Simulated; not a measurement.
# Rh(111) / 1 × (1 Pt(111), 1 Rh(111)) / Rh(111): do interface resistances add?, part 2 of 2

Do coherent reflections add up in Rh(111) / 1 × (1 Pt(111), 1 Rh(111)) / Rh(111)?

unnamed code; plane-wave DFT, PBE, PAW files; ballistic transport by layer matching (Landauer), zero bias.

So far. Step 4 (With 4 films, k-mesh 16×16×1, bilayers 4): The conductance of the junction is 1.6e15 S/m², 0.20 % under the 1.6e15 S/m² of the last finished run, within the error estimates, leads' steps apart, of 2.2 and 2.1 %.

### 5. With 6 films, k-mesh 16×16×1, bilayers 6

The stack now holds 6 films; the k-mesh follows the cell, and the energies span -0.27 to 0.27 eV.

System of this step: Rh(111) / 6 × (1 Pt(111), 1 Rh(111)) / Rh(111). The cell holds 19 atoms: 13 Rh and 6 Pt. Its edges and angles: a = 2.689 Å, b = 2.689 Å, c = 43.019 Å, α = 91.8°, β = 88.2°, γ = 120.0°. It derives from Rh and Pt. Regions: lead, 8 atoms (8 Rh); films, 11 atoms (6 Pt and 5 Rh). The structure is stacked along c, and the current runs across the ab planes.

File input.yaml:

```yaml
crystal:
  lattice:
    - [2.6891977995, 0.0, 0.0]
    - [-1.3445988998, 2.3289136102, 0.0]
    - [1.3445988998, -0.7763045367, 42.9911638269]
  atoms:
    - { symbol: Rh, position: [0.991487705, 0.008512295, 0.0255368849] }
    - { symbol: Rh, position: [0.3077964484, 0.6922035516, 0.0766106548] }
    - { symbol: Rh, position: [0.6241051918, 0.3758948082, 0.1276844247] }
    - { symbol: Rh, position: [0.9404139351, 0.0595860649, 0.1787581946] }
    - { symbol: Pt, position: [0.2559005015, 0.7440994985, 0.2322984955] }
    - { symbol: Rh, position: [0.5713870679, 0.4286129321, 0.2858387964] }
    - { symbol: Pt, position: [0.8868736342, 0.1131263658, 0.3393790973] }
    - { symbol: Rh, position: [0.2023602006, 0.7976397994, 0.3929193982] }
    - { symbol: Pt, position: [0.517846767, 0.482153233, 0.4464596991] }
    - { symbol: Rh, position: [0.8333333333, 0.1666666667, 0.5] }
    - { symbol: Pt, position: [0.1488198997, 0.8511801003, 0.5535403009] }
    - { symbol: Rh, position: [0.4643064661, 0.5356935339, 0.6070806018] }
    - { symbol: Pt, position: [0.7797930324, 0.2202069676, 0.6606209027] }
    - { symbol: Rh, position: [0.0952795988, 0.9047204012, 0.7141612036] }
    - { symbol: Pt, position: [0.4107661652, 0.5892338348, 0.7677015045] }
    - { symbol: Rh, position: [0.7262527315, 0.2737472685, 0.8212418054] }
    - { symbol: Rh, position: [0.0425614749, 0.9574385251, 0.8723155753] }
    - { symbol: Rh, position: [0.3588702183, 0.6411297817, 0.9233893452] }
    - { symbol: Rh, position: [0.6751789616, 0.3248210384, 0.9744631151] }
kpoints:
  mp_grid: { grid: [16, 16, 1] }
hamiltonian:
  xc: pbe
scf:
  occupations: { method: fermi_dirac, width: 0.1 }
output:
  transmission:
    leads: [[0, 1]]
    kmesh: [32, 32]
    e_range: [-0.27, 0.27]
    de: 0.036
  write_potential: true
  write_density: true
  volumetric_format: npy
```

Command:

```sh
dft run input.yaml --threads 4 --pin off --max-ram 8192MiB --backend cpu --events-out ev --progress --plain --runs-dir out
```

Run time: 6.9 min. Hardware: 4 threads of Arm Neoverse V1, shared host; peak memory 2.9 GiB.

This step gave:

- free energy: -158375.7526 eV
- energy at zero smearing: -158375.2769 eV
- Fermi energy: 22.77 eV
- step of the lead's potential: 9.1 meV
- lead conductance per cell: 1.798 G₀
- conductance of the junction: 1.58e15 S/m²
- junction conductance per cell: 1.276 G₀
- estimated errors of the junction's conductance: 0.5, 1.2, 2, 8.3, 0.6 % (energy step, band edges, k-mesh, leads' steps, distance from neutral)
- area resistance that the stack adds (contact term taken off, spin by spin): 0.1838 fΩ m²

Per spin. The transmission, zone mean by energy, zero at the Fermi level:

```csv
energy (eV),"transmission, zone mean"
-0.270,1.23
-0.234,1.26
-0.198,1.27
-0.162,1.27
-0.126,1.29
-0.090,1.29
-0.054,1.28
-0.018,1.29
0.018,1.29
0.054,1.22
0.090,1.23
0.126,1.14
0.162,1.06
0.198,1.01
0.234,0.904
0.270,0.868
```

The conductance of the junction is 1.6e15 S/m², 1.4 % under the 1.6e15 S/m² of the last finished run, within the error estimates, leads' steps apart, of 2.1 and 2 %.

### 6. With 8 films, k-mesh 16×16×1, bilayers 8

The stack now holds 8 films; the k-mesh follows the cell, and the energies span -0.27 to 0.27 eV.

System of this step: Rh(111) / 8 × (1 Pt(111), 1 Rh(111)) / Rh(111). The cell holds 23 atoms: 15 Rh and 8 Pt. Cell: a = 2.689 Å, b = 2.689 Å, c = 52.221 Å, α = 88.5°, β = 91.5°, γ = 120.0°. It derives from Rh and Pt. Regions: lead, 8 atoms (8 Rh); films, 15 atoms (8 Pt and 7 Rh). The structure is stacked along c, and the current runs across the ab planes.

File input.yaml:

```yaml
crystal:
  lattice:
    - [2.6891977995, 0.0, 0.0]
    - [-1.3445988998, 2.3289136102, 0.0]
    - [-1.3445988998, 0.7763045367, 52.1982032155]
  atoms:
    - { symbol: Rh, position: [0.0070108442, 0.9929891558, 0.0210325325] }
    - { symbol: Rh, position: [0.3543658658, 0.6456341342, 0.0630975974] }
    - { symbol: Rh, position: [0.7017208875, 0.2982791125, 0.1051626624] }
    - { symbol: Rh, position: [0.0490759091, 0.9509240909, 0.1472277273] }
    - { symbol: Pt, position: [0.3971080871, 0.6028919129, 0.1913242614] }
    - { symbol: Rh, position: [0.7451402652, 0.2548597348, 0.2354207955] }
    - { symbol: Pt, position: [0.0931724432, 0.9068275568, 0.2795173296] }
    - { symbol: Rh, position: [0.4412046212, 0.5587953788, 0.3236138637] }
    - { symbol: Pt, position: [0.7892367993, 0.2107632007, 0.3677103978] }
    - { symbol: Rh, position: [0.1372689773, 0.8627310227, 0.4118069318] }
    - { symbol: Pt, position: [0.4853011553, 0.5146988447, 0.4559034659] }
    - { symbol: Rh, position: [0.8333333333, 0.1666666667, 0.5] }
    - { symbol: Pt, position: [0.1813655114, 0.8186344886, 0.5440965341] }
    - { symbol: Rh, position: [0.5293976894, 0.4706023106, 0.5881930682] }
    - { symbol: Pt, position: [0.8774298674, 0.1225701326, 0.6322896022] }
    - { symbol: Rh, position: [0.2254620454, 0.7745379546, 0.6763861363] }
    - { symbol: Pt, position: [0.5734942235, 0.4265057765, 0.7204826704] }
    - { symbol: Rh, position: [0.9215264015, 0.0784735985, 0.7645792045] }
    - { symbol: Pt, position: [0.2695585795, 0.7304414205, 0.8086757386] }
    - { symbol: Rh, position: [0.6175907576, 0.3824092424, 0.8527722727] }
    - { symbol: Rh, position: [0.9649457792, 0.0350542208, 0.8948373376] }
    - { symbol: Rh, position: [0.3123008009, 0.6876991991, 0.9369024026] }
    - { symbol: Rh, position: [0.6596558225, 0.3403441775, 0.9789674675] }
kpoints:
  mp_grid: { grid: [16, 16, 1] }
hamiltonian:
  xc: pbe
scf:
  occupations: { method: fermi_dirac, width: 0.1 }
output:
  transmission:
    leads: [[0, 1]]
    kmesh: [32, 32]
    e_range: [-0.27, 0.27]
    de: 0.036
  write_potential: true
  write_density: true
  volumetric_format: npy
```

The job ended after 9.3 min (4 threads; peak memory 4.2 GiB).

Numbers from this step:

* free energy: -196227.5483 eV
* energy at zero smearing: -196226.9675 eV
* Fermi energy: 22.80 eV
* conductance of the junction: 1.57e15 S/m²
* junction conductance per cell: 1.268 G₀
* estimated errors of the junction's conductance: 0.2, 1.6, 2.1, 9.3, 0.4 % (energy step, band edges, k-mesh, leads' steps, distance from neutral)
* area resistance that the stack adds (contact term taken off, spin by spin): 0.1878 fΩ m²

Per spin. Table of transmission, zone mean by energy, zero at the Fermi level:

```csv
energy (eV),"transmission, zone mean"
-0.270,1.22
-0.234,1.27
-0.198,1.24
-0.162,1.26
-0.126,1.27
-0.090,1.28
-0.054,1.28
-0.018,1.30
0.018,1.26
0.054,1.24
0.090,1.18
0.126,1.14
0.162,1.04
0.198,1.01
0.234,0.891
0.270,0.870
```

The conductance of the junction is 1.6e15 S/m², 0.63 % under the 1.6e15 S/m² of the last finished run, within the error estimates, leads' steps apart, of 2 and 2.1 %.

### 7. Cost and result by level

Times are for 4 threads of Arm Neoverse V1, shared host. The series side by side:

```csv
no.,bilayers,"area resistance that the stack adds (contact term taken off, spin by spin) (fΩ m²)",conductance of the junction (S/m²),time,memory (GiB)
1,1,0.1496,1.67e15,2.1 min,0.82
2,2,0.1738,1.60e15,3.3 min,1.2
3,4,0.1747,1.60e15,2.2 min,1.3
4,6,0.1838,1.58e15,6.9 min,2.9
5,8,0.1878,1.57e15,9.3 min,4.2
```

### 8. Outcome

| Property | Result |
| --- | --- |
| area resistance, 1 film | 0.150 fΩ m² |
| area resistance, 2 films | 0.174 fΩ m² |
| area resistance, 4 films | 0.175 fΩ m² |
| area resistance, 6 films | 0.184 fΩ m² |
| area resistance, 8 films | 0.188 fΩ m² |

**Reading.** The stack adds 0.15 fΩ m² with 1 film and 0.19 fΩ m² with 8. From 2 films on no step exceeds the two runs' error estimates together, so further interfaces add little that these runs resolve. Atoms sit on ideal sites and aren't relaxed. Spin-orbit coupling is left out, which matters for Pt. Pt(111) is compressed by 3.0 % in plane to fit Rh(111), at its own atomic volume. 1 further run is left out: refused by the program, or repeats without effect or without named leads.

[Logs are printed without paths, hosts, clocks, repeated set-up lines and the standing remarks that a program may print on its own settings, such as how far it seeks lower states.]

[Hosts, paths, dates, database ids (printed as entryN), source tags and the programs' standing remarks are cut or masked in the printed files.]
